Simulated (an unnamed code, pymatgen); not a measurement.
## From a powder pattern to the unit cell

Radiation: neutrons of λ = 2.41 Å. One phase. It contains Pb, Sn and S.

Calculated pattern (pymatgen): kinematic powder neutron diffraction, constant wavelength, bound coherent scattering lengths of natural elements, Lorentz factor 1/(sin² θ cos θ), nuclear scattering alone, no thermal factor. Listed are lines of intensity 1 or more between 5° and 60°.

```tsv
2θ (°)	I
12.057	7.5
24.250	4.2
31.091	1.4
33.384	5.6
33.532	10.3
34.992	1.4
36.729	2.8
37.139	2.6
39.688	42.4
39.942	40.7
43.030	56.5
47.500	81.9
49.028	1.0
49.138	83.5
49.246	64.6
49.680	100.0
51.633	1.3
53.930	1.3
54.132	1.6
59.585	2.2
```

**Task.** Index the lines, give the cell and say what the absences tell of the space group.

A cell with monoclinic axes accounts for every line: 1/d² = h²a*² + k²b*² + l²c*² + 2hl a*c* cos β*. Least squares over the listed lines gives a*² = 0.049465, b*² = 0.062247, c*² = 0.007596 and 2a*c* cos β* = 0.000245 Å⁻².

```
2θ (°)  1/d² obs     hkl  1/d² calc
12.057   0.00760     001    0.00760
24.250   0.03038     002    0.03038
31.091   0.04947     100    0.04947
33.384   0.05682  1 0 -1    0.05682
33.532   0.05731     101    0.05731
34.992   0.06225     010    0.06225
36.729   0.06836     003    0.06836
37.139   0.06984     011    0.06984
39.688   0.07936  1 0 -2    0.07936
39.942   0.08034     102    0.08034
43.030   0.09263     012    0.09263
47.500   0.11171     110    0.11171
49.028   0.11856     103    0.11856
49.138   0.11906  1 1 -1    0.11906
49.246   0.11955     111    0.11955
49.680   0.12154     004    0.12153
51.633   0.13061     013    0.13061
53.930   0.14160  1 1 -2    0.14161
54.132   0.14259     112    0.14259
59.585   0.17002  1 0 -4    0.17002
```

Cell: a = 4.4963 Å, b = 4.0081 Å, c = 11.4741 Å, β = 90.36°; volume 206.8 Å³. Other choices of a and c in the same plane describe the same lattice.

In the true structure no condition holds for general hkl: the lattice is primitive. The space group sets no further condition on zones or rows. Absences alone leave P2, Pm and P2/m; intensities must choose among them.

The lines alone don't give the cell's content. In the model, 1 formula unit of Sn3PbS4 fills the cell, 25.8 Å³ a site, density 5.55 g/cm³.

The structure behind the pattern is Sn3PbS4 in Pm (no. 6):

```
site  atom       x    y       z
  1b    Pb  0.3689  1/2  0.6208
  1a    Sn  0.8632    0  0.8788
  1a    Sn  0.6365    0  0.3709
  1b    Sn  0.1347  1/2  0.1151
  1a     S  0.9527    0  0.6546
  1a     S  0.5137    0  0.1501
  1b     S  0.0119  1/2  0.3438
  1b     S  0.4823  1/2  0.8576
```

The structure is made up (other elements in a known structure type) and was relaxed with DFT (r2SCAN) in that symmetry; it need not be stable.

What the underlying runs cost (Sn3PbS4), all on 4 threads of Intel Xeon at 2.60GHz (Ice Lake), shared host:

| program | run | level | atoms | k-mesh | cutoff | wall time |
| --- | --- | --- | --- | --- | --- | --- |
| pymatgen | neutron powder pattern | – | – | – | – | 1.3 s |
| unnamed code | cell relaxation | r2SCAN | 8 | 6×6×3 | 500 eV | 2.1 min |

[Logs are printed without paths, hosts, clocks, repeated set-up lines and the standing remarks that a program may print on its own settings, such as how far it seeks lower states.]

[A formula made up here can match a known compound.]
